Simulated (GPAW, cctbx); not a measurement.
## What do these deviations say about the bonding?

Ta2N, P-3m1 (no. 164), a = 3.1220 Å, b = 3.1220 Å, c = 4.8561 Å, α = 90.00°, β = 90.00°, γ = 120.00°.

```
atom  mult.    x    y       z
 Ta1      2  1/3  2/3  0.2492
  N1      1    0    0       0
```

The structure was built from the CdI2 structure type, with a starting volume within about 10 % of a database entry's, and then relaxed; it need not be the stable form.

Absolute values of the static structure factors of the conventional cell from DFT (PBE, GPAW) against free spherical atoms, in electrons:

| hkl | d (Å) | free atoms | crystal |
| --- | --- | --- | --- |
| 001 | 4.856 | 6.78 | 6.80 |
| 100 | 2.704 | 57.88 | 57.62 |
| 002 | 2.428 | 117.88 | 117.36 |
| 101 | 2.362 | 101.18 | 100.74 |
| 1 0 -1 | 2.362 | 109.31 | 109.32 |
| 102 | 1.806 | 58.79 | 58.77 |
| 1 0 -2 | 1.806 | 60.70 | 60.91 |
| 003 | 1.619 | 1.54 | 1.52 |
| 110 | 1.561 | 109.78 | 109.90 |
| 111 | 1.486 | 3.38 | 3.36 |

**Question.** Which way does charge move, and which reflections show it best?

Project each element's phase sum on the total phase. |F| rises if density moves to atoms that scatter in phase and falls if it moves to atoms that scatter against it; the rule is for low angles, since changes of shape take over beyond. Where all elements are in phase the terms compete, and the compactness of the donor's and the acceptor's density matters too.

| hkl | Ta in phase | N in phase | change (e) | (%) |
| --- | --- | --- | --- | --- |
| 001 | 0.0 | +1.0 | +0.02 | +0.3 |
| 100 | +1.0 | -1.0 | -0.26 | -0.5 |
| 002 | +2.0 | -1.0 | -0.52 | -0.4 |
| 101 | +1.7 | -1.0 | -0.44 | -0.4 |
| 1 0 -1 | +1.7 | +1.0 | +0.01 | 0.0 |
| 102 | +1.0 | +1.0 | -0.02 | 0.0 |
| 1 0 -2 | +1.0 | +1.0 | +0.20 | +0.3 |
| 003 | 0.0 | +1.0 | -0.02 | -1.3 |

Low-angle reflections that set elements apart and change by more than 0.05 e: 100, 002 and 101 (001 hardly moves and tells little). The signs fit a gain of density on N and a loss on Ta. The best witness is 100, -0.5 %, where N enters with -1.0. The real-space density agrees: Voronoi charges Ta +0.18, N -0.36 e. The shortest bond, Ta–N, has Δρ = 0.00 e/Å³ at its midpoint, low for a shared bond; with the charge transfer this is a polar contact.

What the underlying runs cost (Ta2N), on shared hosts:

| program | run | level | atoms | k-mesh | cutoff | hardware | wall time |
| --- | --- | --- | --- | --- | --- | --- | --- |
| GPAW | relaxation | PBE | 3 | 5×5×3 | 900 eV | 4 MPI ranks of Arm Neoverse V1 | 46 s |
| GPAW | SCF and density | PBE | 3 | 7×7×4 | 550 eV | 4 MPI ranks of Arm Neoverse V1 | 9.4 s |
| cctbx | structure factors | – | – | – | – | 1 thread of Arm Neoverse V1 | 0.32 s |

Each time is that of one step. Some steps read the files of earlier runs, which need not all be listed here.

[Outputs are excerpts: Python notices, other lines and further rows are left out; steps that failed or that the build refused (PBEsol, TPSS) are not shown.]

[Logs are printed without paths, hosts, clocks, repeated set-up lines and the standing remarks that a program may print on its own settings, such as how far it seeks lower states.]
